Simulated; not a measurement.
# A thicker film of LiF (001) from two thinner ones

In a field along its normal an insulating film takes a dipole p. Written as a length, p/(ε₀AE), it should grow by 1 − 1/ε for each ångström added.

How it was computed: unnamed code, plane waves with PAW datasets (the program's set soft_2), PBEsol; rocksalt films relaxed at a bulk in-plane lattice constant near the measured one, then held in weak fields of both signs with a dipole correction (A is the cell's area, E the outer field).

| run | distance between the outer atoms (Å) | p/(ε₀AE) (Å) |
| --- | --- | --- |
| 3 units | 4.027 | 3.461 |
| 5 units | 8.020 | 5.533 |
| 8 units | 14.007 | ? |

Q: Estimate the withheld value from the rows shown.

Two rows fix a line: slope = (5.533 − 3.461) / (8.020 − 4.027) = 0.5189, intercept 1.3714. That slope means ε = 1/(1 − 0.5189) = 2.08. At 14.007 it gives 0.5189 × 14.007 + 1.3714 = 8.640 Å, beyond the rows fitted. Rounding of the rows alone allows about ±0.003 Å there; two rows can't show whether the line holds.

The run itself gives 8.645 Å: a miss of +0.005 Å, or 0.1 % of the value. The length is met to within 1 %, though ε is more sensitive than the length: the two thickest films give ε = 2.08.

Caveats: This is the electronic response alone. A unit is one step of the cut along the normal (a plane, a pair of planes or a cell), and the layers relax along it, away from their bulk spacing where the functional's lattice constant differs from the one held.

Wall times in the study that this comes from, which may hold more runs than are used here (PBEsol, LiF, k-mesh 10×10×1, cutoff 420 eV), all on 4 threads of Arm Neoverse V1, shared host:

| run | atoms | runs | wall time |
| --- | --- | --- | --- |
| relaxation of atoms | 6 | 3 | 7.4 to 8.4 s each |
| SCF | 6 | 3 | 2.8 to 3.1 s each |
| relaxation of atoms | 10 | 3 | 12 to 14 s each |
| SCF | 10 | 3 | 4.8 to 5.3 s each |
| relaxation of atoms | 16 | 3 | 26 to 32 s each |
| SCF and DOS | 16 | 1 | 11 s |
| SCF | 16 | 2 | 12 s each |
